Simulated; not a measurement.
# Electron–phonon scattering in VZnNi in the AlB2 type

Wanted: the electron–phonon coupling λ, α²F(ω) and the phonon-limited resistivity of VZnNi in the AlB2 type, on meshes from cheap to dear.

Method: DFT PBE, scalar-relativistic, plane waves, PAW; PAW set soft_1.

The structure was built from a prototype and need not be the compound's stable phase.

### Step 1. Set-up

Symmetry: P-6m2, No. 187, hexagonal system. The conventional cell has a = 3.524 Å, b = 3.524 Å, c = 3.700 Å, α = 90.00°, β = 90.00°, γ = 120.00°. V has 6 Zn at 2.75 Å and 6 Ni at 2.75 Å nearest. Nearest to Zn lie 3 Ni at 2.03 Å and 6 V at 2.75 Å. Nearest to Ni lie 3 Zn at 2.03 Å and 6 V at 2.75 Å. Farther neighbours are not listed.

### Step 2. Rough relaxation

Large forces or a large pressure at the start call for a first relaxation with loose thresholds.

Input file input.yaml:

```yaml
crystal:
  lattice:
    - [3.52419, 0.0, 0.0]
    - [-1.76209, 3.05204, 0.0]
    - [0.0, 0.0, 3.7004]
  atoms:
    - { symbol: V, position: [0.0, 0.0, 0.0] }
    - { symbol: Zn, position: [0.33333333, 0.66666667, 0.5] }
    - { symbol: Ni, position: [0.66666667, 0.33333333, 0.5] }
kpoints:
  mp_grid: { grid: [6, 6, 6] }
hamiltonian:
  xc: pbe
  pseudopotentials: { kind: paw, paw: { folder: soft_1 } }
scf:
  occupations: { method: gaussian, width: 0.1 }
output:
  forces: true
  stress: true
  eigenvalues: true
relax:
  adjacent_minimum: "off"
  f_tol: 0.05
  max_steps: 80
  cell: { stress_tol: 0.5 }
```

Started as:

```
$ dft run input.yaml --threads 4 --pin off --max-ram 12288MiB --backend cpu --events-out ev --progress --plain --runs-dir out
```

Numbers of over 12 decimals in the logs are rounded to 6 here.

Log:

```text
The last accepted step is kept in <dir> (removed where the run ends without a failure and the disk answers)
Engine: dft, aarch64-unknown-linux-gnu
Pseudopotentials: kind: paw
Pseudopotential: V, paw, valence charge 13, recommended cutoff 420 eV (normal), soft_1/V.paw
Pseudopotential: Zn, paw, valence charge 12, recommended cutoff 420 eV (normal), soft_1/Zn.paw
Pseudopotential: Ni, paw, valence charge 18, recommended cutoff 420 eV (normal), soft_1/Ni.paw
Functional definition: PBE
  parameter kappa = 0.804
  parameter beta = 0.066725
  exchange = pbe_x(kappa = kappa, mu = beta*pi^2/3)
  correlation = pbe_c(beta = beta)
Crystal: 3 atoms, lattice volume = 39.801 Å³
Basis set: ecut = 420 eV, 787 PW (Γ), exchange–correlation on 48×48×50 points (8 copies of the dense FFT grid, shifted against one another)
Bands: 26, of which v1, the nominal top of the filled ones, is band 22 counted from 1 (21 counted from 0)
Symmetry: 12 space group operations
Space group: P-6m2 (ITA 187), of the structure as read, at distance tolerance 3.4e-5 Å
k-points: 28 of 216 (time reversal used)
Non-local potential: V, projectors of the file, l = 0: 3, l = 1: 2, l = 2: 3, l = 3: 1
Non-local potential: Zn, projectors of the file, l = 0: 2, l = 1: 2, l = 2: 3, l = 3: 1
Non-local potential: Ni, projectors of the file, l = 0: 3, l = 1: 2, l = 2: 3, l = 3: 1
PAW form: soft (Blöchl's): semilocal exchange-correlation on the pseudo side does not see the compensation charge
PAW one-centre angular grid: V, 590 points (default); XC on 64 Gauss nodes
PAW one-centre angular grid: Zn, 590 points (default); XC on 64 Gauss nodes
PAW one-centre angular grid: Ni, 590 points (default); XC on 64 Gauss nodes
Initial density: superposition of atomic densities (chi_scale 0.1, normalization cell, long waves kept (reshape's long-wave potential 0.00 eV rms))
Initial wavefunctions: pseudopotential atomic-orbital guess
Functional: x = pbe(κ = 0.804, μ = 0.219515), c = pbe(β = 0.066725)
SCF iter   1: F=—  HF=-12069.152640 eV  |F-HF|=—  |Δ(HF+E_count)|=         —  Δρ=1.16e-1  dr2=5.89e0  ethr=3.10e-3  ⟨swp⟩=5.3  Hψ=3208  notcnv=0
preconditioner: auto → Kerker (q_TF=auto, 2.764 Å⁻¹)  [metal: Δε(μ)=0.031 eV  Ē_g=5.757 eV  σ=0.100 eV  W_gap=0.18  n_scr=20 (ndim 8)  ℏωp=30.6 eV  f_vac=0.000  D(μ)=5.58/eV (n_scr^D=82)]
SCF iter   2: F=—  HF=-12068.567144 eV  |F-HF|=—  |Δ(HF+E_count)|=   5.85e-1  Δρ=3.89e-2  dr2=9.38e-1  ethr=3.10e-3  ⟨swp⟩=2.0  Hψ=1446  notcnv=0  defer=3
SCF iter   3: F=—  HF=-12068.444854 eV  |F-HF|=—  |Δ(HF+E_count)|=   1.22e-1  Δρ=1.87e-2  dr2=1.87e-1  ethr=2.18e-3  ⟨swp⟩=2.0  Hψ=1062  notcnv=0  defer=2
SCF iter   4: F=—  HF=-12068.412451 eV  |F-HF|=—  |Δ(HF+E_count)|=   3.24e-2  Δρ=1.00e-2  dr2=2.18e-2  ethr=4.36e-4  ⟨swp⟩=2.0  Hψ=1228  notcnv=0  defer=2
SCF iter   5: F=—  HF=-12068.414452 eV  |F-HF|=—  |Δ(HF+E_count)|=   2.00e-3  Δρ=3.68e-3  dr2=6.80e-3  ethr=5.07e-5  ⟨swp⟩=2.5  Hψ=1494  notcnv=0  defer=2
SCF iter   6: F=—  HF=-12068.414027 eV  |F-HF|=—  |Δ(HF+E_count)|=   4.24e-4  Δρ=9.41e-4  dr2=5.24e-4  ethr=1.58e-5  ⟨swp⟩=1.0  Hψ=726  notcnv=0  defer=2
SCF iter   7: F=—  HF=-12068.413940 eV  |F-HF|=—  |Δ(HF+E_count)|=   8.78e-5  Δρ=1.01e-3  dr2=3.57e-4  ethr=1.22e-6  ⟨swp⟩=2.4  Hψ=1163  notcnv=0  defer=2
SCF iter   8: F=—  HF=-12068.413907 eV  |F-HF|=—  |Δ(HF+E_count)|=   3.26e-5  Δρ=2.38e-4  dr2=2.34e-5  ethr=8.31e-7  ⟨swp⟩=2.5  Hψ=1022  notcnv=0  defer=2
SCF iter   9: F=—  HF=-12068.413962 eV  |F-HF|=—  |Δ(HF+E_count)|=   5.55e-5  Δρ=2.00e-4  dr2=1.75e-5  ethr=5.44e-8  ⟨swp⟩=2.0  Hψ=1009  notcnv=0  defer=2
SCF iter  10: F=—  HF=-12068.413962 eV  |F-HF|=—  |Δ(HF+E_count)|=   8.86e-7  Δρ=4.54e-5  dr2=6.52e-7  ethr=4.08e-8  ⟨swp⟩=1.0  Hψ=733  notcnv=0  defer=2
SCF iter  11: F=-12068.413961 eV  HF=-12068.413961 eV  |F-HF|=5.04e-8  |Δ(HF+E_count)|=   9.94e-8  Δρ=1.61e-5  dr2=6.98e-8  ethr=2.33e-10  ⟨swp⟩=4.8  Hψ=3608  notcnv=0
SCF 1 converged in 11 iterations: F = -12068.413961 eV  dr2 = 6.98e-8
  greatest PAW one-centre occupation: 1.001 electrons in one spin orbital (limit 2), on the Ni atom at site 2 (counted from 0), in its partial waves of l = 1
relax step   1: F+E_penalty+E_count = -12068.41396141 eV  Δ(F+E_penalty+E_count) = +0.000e0 eV  max|allowed force component| = 2.483e-16 eV/Å  Δτ_max = 0.0000 Å  P = +23.793 GPa  Ω = 39.801 Å³  (11 SCF iters, dr2 threshold 1.00e-7 eV, accepted)
Crystal: 3 atoms, lattice volume = 42.149 Å³
Basis set: ecut = 420 eV, 827 PW (Γ), exchange–correlation on 48×48×50 points (8 copies of the dense FFT grid, shifted against one another)
Initial density: handed on by an earlier stage of this run
Initial wavefunctions: those handed on with the density
iter 1 solved again at ethr=4.70e-4 eV; its pass at ethr=3.10e-3 eV (dr2=2.02e-1 eV) is discarded
SCF iter   1: F=—  HF=-12069.302477 eV  |F-HF|=—  |Δ(HF+E_count)|=         —  Δρ=2.23e-2  dr2=2.05e-1  ethr=4.70e-4  ⟨swp⟩=1.9  Hψ=4703  notcnv=0
preconditioner: auto → Kerker (q_TF=auto, 2.737 Å⁻¹)  [metal: Δε(μ)=0.004 eV  Ē_g=5.517 eV  σ=0.100 eV  W_gap=0.02  n_scr=20 (ndim 8)  ℏωp=29.7 eV  f_vac=0.000  D(μ)=8.31/eV (n_scr^D=150)]
SCF iter   2: F=—  HF=-12069.295564 eV  |F-HF|=—  |Δ(HF+E_count)|=   6.91e-3  Δρ=1.03e-2  dr2=5.24e-2  ethr=4.70e-4  ⟨swp⟩=1.5  Hψ=755  notcnv=0
SCF iter   3: F=—  HF=-12069.293376 eV  |F-HF|=—  |Δ(HF+E_count)|=   2.19e-3  Δρ=4.39e-3  dr2=8.11e-3  ethr=1.22e-4  ⟨swp⟩=2.3  Hψ=1028  notcnv=0
SCF iter   4: F=—  HF=-12069.292729 eV  |F-HF|=—  |Δ(HF+E_count)|=   6.48e-4  Δρ=1.40e-3  dr2=4.70e-4  ethr=1.88e-5  ⟨swp⟩=2.0  Hψ=1036  notcnv=0
SCF iter   5: F=—  HF=-12069.292809 eV  |F-HF|=—  |Δ(HF+E_count)|=   8.02e-5  Δρ=1.08e-3  dr2=3.17e-4  ethr=1.09e-6  ⟨swp⟩=2.0  Hψ=1415  notcnv=0
SCF iter   6: F=—  HF=-12069.292760 eV  |F-HF|=—  |Δ(HF+E_count)|=   4.91e-5  Δρ=5.09e-4  dr2=6.95e-5  ethr=7.37e-7  ⟨swp⟩=2.0  Hψ=1091  notcnv=0
SCF iter   7: F=—  HF=-12069.292722 eV  |F-HF|=—  |Δ(HF+E_count)|=   3.76e-5  Δρ=1.38e-4  dr2=8.51e-6  ethr=1.62e-7  ⟨swp⟩=2.0  Hψ=1092  notcnv=0
SCF iter   8: F=—  HF=-12069.292721 eV  |F-HF|=—  |Δ(HF+E_count)|=   1.27e-6  Δρ=5.81e-5  dr2=7.91e-7  ethr=1.98e-8  ⟨swp⟩=2.2  Hψ=1195  notcnv=0
SCF iter   9: F=-12069.292720 eV  HF=-12069.292721 eV  |F-HF|=1.40e-7  |Δ(HF+E_count)|=   1.96e-7  Δρ=2.26e-5  dr2=1.96e-7  ethr=6.98e-10  ⟨swp⟩=6.3  Hψ=3569  notcnv=0
SCF 2 converged in 9 iterations: F = -12069.292720 eV  dr2 = 1.96e-7
[...]
[... from here on, the SCF cycles and remarks between the steps are left out ...]
relax step   4: F+E_penalty+E_count = -12070.21468845 eV  Δ(F+E_penalty+E_count) = -4.169e-1 eV  max|allowed force component| = 7.093e-17 eV/Å  Δτ_max = 0.0000 Å  P = -0.581 GPa  Ω = 41.329 Å³  energy of the carried Pulay correction = -1.143e-3 eV  (9 SCF iters, dr2 threshold 3.00e-7 eV, accepted)
relax step   5: F+E_penalty+E_count = -12070.58800937 eV  Δ(F+E_penalty+E_count) = -3.733e-1 eV  max|allowed force component| = 1.665e-16 eV/Å  Δτ_max = 0.0000 Å  P = -0.358 GPa  Ω = 40.039 Å³  energy of the carried Pulay correction = -2.486e-4 eV  (7 SCF iters, dr2 threshold 3.00e-7 eV, accepted)
relax step   6: F+E_penalty+E_count = -12070.93038522 eV  Δ(F+E_penalty+E_count) = -3.424e-1 eV  max|allowed force component| = 3.392e-17 eV/Å  Δτ_max = 0.0000 Å  P = +0.185 GPa  Ω = 38.700 Å³  energy of the carried Pulay correction = +7.114e-4 eV  (7 SCF iters, dr2 threshold 3.00e-7 eV, accepted)
relax step   7: F+E_penalty+E_count = -12071.24403586 eV  Δ(F+E_penalty+E_count) = -3.137e-1 eV  max|allowed force component| = 1.881e-16 eV/Å  Δτ_max = 0.0000 Å  P = +1.933 GPa  Ω = 37.213 Å³  energy of the carried Pulay correction = +1.820e-3 eV  (7 SCF iters, dr2 threshold 3.00e-7 eV, accepted)
relax step   8: F+E_penalty+E_count = -12071.36377379 eV  Δ(F+E_penalty+E_count) = -1.197e-1 eV  max|allowed force component| = 2.930e-17 eV/Å  Δτ_max = 0.0000 Å  P = +3.724 GPa  Ω = 36.101 Å³  energy of the carried Pulay correction = +2.672e-3 eV  (6 SCF iters, dr2 threshold 3.00e-7 eV, accepted)
relax step   9: F+E_penalty+E_count = -12071.37217342 eV  Δ(F+E_penalty+E_count) = -8.400e-3 eV  max|allowed force component| = 1.388e-16 eV/Å  Δτ_max = 0.0000 Å  P = -1.097 GPa  Ω = 36.976 Å³  energy of the carried Pulay correction = +1.987e-3 eV  (7 SCF iters, dr2 threshold 3.00e-7 eV, accepted)
relax step  10: F+E_penalty+E_count = -12071.37308399 eV  Δ(F+E_penalty+E_count) = -9.106e-4 eV  max|allowed force component| = 7.093e-17 eV/Å  Δτ_max = 0.0000 Å  P = +0.110 GPa  Ω = 36.798 Å³  energy of the carried Pulay correction = +2.125e-3 eV  (6 SCF iters, dr2 threshold 3.00e-7 eV, accepted)
relax step  11: F+E_penalty+E_count = -12071.45851347 eV  Δ(F+E_penalty+E_count) = -8.543e-2 eV  max|allowed force component| = 6.630e-17 eV/Å  Δτ_max = 0.0000 Å  P = +3.760 GPa  Ω = 36.798 Å³  stress off target by 5.72e0 GPa  SCF on the basis re-selected at this cell (its energy is not comparable with the rows above)  (7 SCF iters)
relax step  12: F+E_penalty+E_count = -12071.47444734 eV  Δ(F+E_penalty+E_count) = -1.593e-2 eV  max|allowed force component| = 7.864e-17 eV/Å  Δτ_max = 0.0000 Å  P = +0.989 GPa  Ω = 37.340 Å³  energy of the carried Pulay correction = -4.777e-4 eV  (6 SCF iters, dr2 threshold 3.00e-7 eV, accepted)
relax step  13: F+E_penalty+E_count = -12071.47545161 eV  Δ(F+E_penalty+E_count) = -1.004e-3 eV  max|allowed force component| = 2.267e-16 eV/Å  Δτ_max = 0.0000 Å  P = +0.014 GPa  Ω = 37.549 Å³  energy of the carried Pulay correction = -6.591e-4 eV  (6 SCF iters, dr2 threshold 3.00e-7 eV, accepted)
iter 1 solved again at ethr=1.11e-6 eV; its pass at ethr=3.10e-3 eV (dr2=4.79e-4 eV) is discarded
SCF iter   1: F=—  HF=-12071.475660 eV  |F-HF|=—  |Δ(HF+E_count)|=         —  Δρ=7.03e-4  dr2=4.17e-6  ethr=1.11e-6  ⟨swp⟩=2.5  Hψ=4684  notcnv=0
preconditioner: auto → none  [metal: Δε(μ)=0.053 eV  Ē_g=6.119 eV  σ=0.100 eV  W_gap=0.28  n_scr=8 (ndim 8)  ℏωp=31.5 eV  f_vac=0.000  D(μ)=1.23/eV (n_scr^D=6)]
SCF iter   2: F=—  HF=-12071.475986 eV  |F-HF|=—  |Δ(HF+E_count)|=   3.26e-4  Δρ=3.54e-4  dr2=1.37e-6  ethr=9.69e-9  ⟨swp⟩=2.0  Hψ=1143  notcnv=0
SCF iter   3: F=—  HF=-12071.476090 eV  |F-HF|=—  |Δ(HF+E_count)|=   1.04e-4  Δρ=5.75e-5  dr2=6.20e-7  ethr=3.19e-9  ⟨swp⟩=2.0  Hψ=980  notcnv=0
iter 4 did not close the SCF: its close was put off for the readings that it lacked (scf_convergence_deferred on its scf_iter line)
SCF iter   4: F=-12071.476090 eV  HF=-12071.476090 eV  |F-HF|=2.02e-8  |Δ(HF+E_count)|=   2.08e-7  Δρ=5.69e-6  dr2=2.87e-9  ethr=1.44e-9  ⟨swp⟩=2.0  Hψ=940  notcnv=0
iter 5 did not close the SCF: its close was put off for the readings that it lacked (scf_convergence_deferred on its scf_iter line)
SCF iter   5: F=-12071.476090 eV  HF=-12071.476090 eV  |F-HF|=9.24e-10  |Δ(HF+E_count)|=   2.05e-8  Δρ=1.41e-6  dr2=1.85e-10  ethr=6.67e-12  ⟨swp⟩=2.0  Hψ=1192  notcnv=0
SCF iter   6: F=-12071.476090 eV  HF=-12071.476090 eV  |F-HF|=1.64e-11  |Δ(HF+E_count)|=   1.01e-9  Δρ=2.45e-7  dr2=1.37e-11  ethr=1.00e-12  ⟨swp⟩=2.8  Hψ=2420  notcnv=0
SCF 14 converged in 6 iterations: F = -12071.476090 eV  dr2 = 1.37e-11
relax step  14: F+E_penalty+E_count = -12071.47609026 eV  Δ(F+E_penalty+E_count) = -6.386e-4 eV  max|allowed force component| = 2.359e-16 eV/Å  Δτ_max = 0.0000 Å  P = +0.013 GPa  Ω = 37.549 Å³  stress off target by 6.76e-2 GPa  SCF on the basis re-selected at this cell (its energy is not comparable with the rows above)  (6 SCF iters)
basis re-selected at this cell: Δ(F+E_penalty+E_count) = -6.386e-4 eV, ΔP = -0.001 GPa vs the last step (what re-selecting the basis moved, of the pressure what is left beyond the Pulay correction that the steps carried, after the strain that the cell walked since its last selection, with what the two solves' SCF thresholds leave and, on support functions, any second-order correction that the steps lacked; it is no m [...]
SCF converged after 6 iterations
Free energy (F): -12071.476090 eV
Harris-Foulkes:  -12071.476090 eV  (|F-HF|=1.64e-11)
Internal energy: -12071.469940 eV  (E = F + TS)
E sigma→0 (E₀):  -12071.473015 eV
Entropy (-TS):   -0.006150 eV (-2.050 meV/atom)
Fermi energy:    15.694351 eV
--- Per-component energies (eV) ---
  E_band       = -383.112876
  E_kinetic    = 785.477814
  E_local      = -5733.565826  (includes V_loc(G=0)·N_el)
  E_nonlocal   = 776.895486
  E_hartree    = 2678.556340
  E_xc         = -308.158725
  E_vxc        = -344.633283  (∫ρ·V_xc dr)
  E_paw        = -4675.579493  (= ΣΔE_a)
  E_vpaw       = -1224.401691  (= ΣTr[D̂ρ^β])
  E_aug_tail   = 0.001794  (compensation charges beyond the density's cutoff)
  E_ewald      = -5595.097330
  E_smearing   = -0.006150  (= −TS)
  E_closure    = 0.000000  (closes the sum)
  Σ components = -12071.476090   (vs F -12071.476090, Δ=0.00e0)
--- Forces (eV/Å), atoms counted from 1 ---
  atom   1  V      0.00000000     0.00000000    -0.00000000
  atom   2  Zn    -0.00000000    -0.00000000     0.00000000
  atom   3  Ni     0.00000000     0.00000000    -0.00000000
  max |Σ_I F_I| component: 1.39e-17 eV/Å
--- Stress (GPa, compression-positive) ---
        0.053255       0.000000       0.000000
        0.000000       0.053255       0.000000
       -0.000000       0.000000      -0.067625
  P = ⅓ Tr σ = 0.0130 GPa (0.130 kbar)
--- Band table (eV; the first three rows and the last of 28) ---
  k-point 0: bands = [... 18 lower, 14.3309, 14.3594, 14.7111, 14.7111, 17.8799, 17.8799, 20.1869, 20.5893]
  k-point 1: bands = [... 18 lower, 13.8565, 15.1686, 15.2772, 15.2772, 17.0252, 17.0252, 20.4783, 21.7623]
  k-point 2: bands = [... 18 lower, 13.8222, 16.0240, 16.0240, 16.3634, 16.3634, 16.6463, 20.6566, 21.6128]
  k-point 27: bands = [... 18 lower, 14.1279, 14.9756, 15.4362, 15.8110, 17.0362, 18.0172, 18.6114, 18.6915]
--- Relaxed structure (12 steps of the walk, 12 accepted, 2 SCFs on fresh bases) ---
  F+E_penalty+E_count = -12071.47609026 eV   max|allowed force component| = 2.359e-16 eV/Å   (the final SCF, on the basis selected at the relaxed cell)
  cell:  # Å, volume = 37.5487 Å³
    - [4.170006, -3.415753952208598e-6, -9.320581709886419e-18]
    - [-2.085000, 3.611333, 4.660284243084348e-18]
    - [-9.786609019811513e-18, 0, 2.493395]
  atoms:
    - { symbol: V, position: [0, 0, 0] }
    - { symbol: Zn, position: [0.333333, 0.666667, 0.500000] }
    - { symbol: Ni, position: [0.666667, 0.333333, 0.500000] }
```

It took 20 s on 4 threads of Arm Neoverse V1, shared host; peak memory 0.39 GiB.

This run has no spin polarisation, although Ni and V can carry a moment.

Step by step:

```csv
step,energy less that of the first step (eV),largest force component (eV/Å),pressure (GPa),volume (Å³)
1,0.0000,0.0000,23.79,39.80
2,-0.8788,0.0000,6.48,42.15
3,-1.3838,0.0000,1.32,42.13
4,-1.8007,0.0000,-0.58,41.33
5,-2.1740,0.0000,-0.36,40.04
6,-2.5164,0.0000,0.18,38.70
7,-2.8301,0.0000,1.93,37.21
8,-2.9498,0.0000,3.72,36.10
9,-2.9582,0.0000,-1.10,36.98
10,-2.9591,0.0000,0.11,36.80
11*,-3.0446,0.0000,3.76,36.80
12,-3.0605,0.0000,0.99,37.34
13,-3.0615,0.0000,0.01,37.55
14*,-3.0621,0.0000,0.01,37.55
```

Relaxation steps marked * repeat the geometry before them on a plane-wave basis chosen anew for their cell, so energy and pressure can jump there.

The run keeps the 12 symmetry operations that it works with, so distortions that break them were not tested.

```csv
cell as run,before,after,change
a (Å),3.524,4.170,+18.3 %
b (Å),3.524,4.170,+18.3 %
c (Å),3.700,2.493,-32.6 %
volume (Å³/atom),13.27,12.52,-5.7 %
```

The relaxed structure:

```xyz
3
Lattice="4.1700 0.0000 0.0000 -2.0850 3.6113 0.0000 0.0000 0.0000 2.4934" Properties=species:S:1:pos:R:3 pbc="T T T"
V     0.0000    0.0000    0.0000
Zn    0.0000    2.4076    1.2467
Ni    2.0850    1.2038    1.2467
```

This step gave:

- pressure: 0.01296 GPa
- volume per atom: 12.52 Å³/atom
- metallic on mesh: yes
- gap on the k-mesh: 0 eV

The largest force is now zero by symmetry and the largest stress component 0.068 GPa.

### Step 3. Relaxation

The structure is brought to rest under this functional.

input.yaml, the sections that differ from step 2:

```yaml
crystal:
  lattice:
    - [4.1700057568, -3.4158e-06, 0.0]
    - [-2.0849999203, 3.6113326272, 0.0]
    - [0.0, 0.0, 2.493395125]
  atoms:
    - { symbol: V, position: [0.0, 0.0, 0.0] }
    - { symbol: Zn, position: [0.3333333333, 0.6666666667, 0.5] }
    - { symbol: Ni, position: [0.6666666667, 0.3333333333, 0.5] }
kpoints:
  mp_grid: { grid: [9, 9, 12] }
relax:
  adjacent_minimum: "off"
  f_tol: 0.005
  max_steps: 80
  cell: { stress_tol: 0.05 }
# hamiltonian, scf, output: as in step 2
```

Log:

```text
[the first part of the log is left out]
  E_vxc        = -344.599116  (∫ρ·V_xc dr)
  E_paw        = -4675.486181  (= ΣΔE_a)
  E_vpaw       = -1224.223381  (= ΣTr[D̂ρ^β])
  E_aug_tail   = 0.001642  (compensation charges beyond the density's cutoff)
  E_ewald      = -5595.207211
  E_smearing   = -0.007507  (= −TS)
  E_closure    = 0.000000  (closes the sum)
  Σ components = -12071.460473   (vs F -12071.460473, Δ=0.00e0)
[...]
--- Stress (GPa, compression-positive) ---
       -0.008143       0.000000      -0.000000
        0.000000      -0.008143       0.000000
       -0.000000       0.000000      -0.004068
  P = ⅓ Tr σ = -0.0068 GPa (-0.068 kbar)
--- Band table (eV; the first three rows and the last of 84) ---
[...]
--- Relaxed structure (3 steps of the walk, 3 accepted, 1 SCFs on fresh bases) ---
[...]
cell:  # Å, volume = 37.5496 Å³
    - [4.162489, -3.40960243294614e-6, 0]
    - [-2.081241, 3.604823, 0]
    - [0, 0, 2.502471]
  atoms:
    - { symbol: V, position: [0, 0, 0] }
    - { symbol: Zn, position: [0.333333, 0.666667, 0.500000] }
    - { symbol: Ni, position: [0.666667, 0.333333, 0.500000] }
```

Run time: 13 s. Hardware: 4 threads; peak memory 0.47 GiB; 49 s of CPU time.

The steps of the relaxation:

```csv
step,energy less that of the first step (eV),largest force component (eV/Å),pressure (GPa),volume (Å³)
1,0.0000,0.0000,-0.04,37.55
2,-0.0005,0.0000,0.01,37.54
3,-0.0006,0.0000,-0.01,37.55
4,-0.0006,0.0000,-0.01,37.55
```

The log counts 1 steps on a newly chosen plane-wave basis, not all of them marked here; energy and pressure can jump at such steps.

```csv
"conventional cell, symmetrised",before,after,change
a (Å),4.170,4.162,-0.2 %
b (Å),4.170,4.162,-0.2 %
c (Å),2.493,2.502,+0.4 %
volume (Å³/atom),12.52,12.52,+0.0 %
```

Final coordinates:

```xyz
3
Lattice="4.1625 0.0000 0.0000 -2.0812 3.6048 0.0000 0.0000 0.0000 2.5025" Properties=species:S:1:pos:R:3 pbc="T T T"
V     0.0000    0.0000    0.0000
Zn    0.0000    2.4032    1.2512
Ni    2.0812    1.2016    1.2512
```

This step gave:

| Item | Value |
| --- | --- |
| pressure | -0.006784 GPa |

The largest force is now zero by symmetry and the largest stress component 0.0081 GPa.

(Continued in part 2 of 4.)

[Logs are printed without paths, hosts, clocks, repeated set-up lines and the standing remarks that a program may print on its own settings, such as how far it seeks lower states.]

[Hosts, paths, dates, database ids (printed as entryN), source tags and the programs' standing remarks are cut or masked in the printed files.]
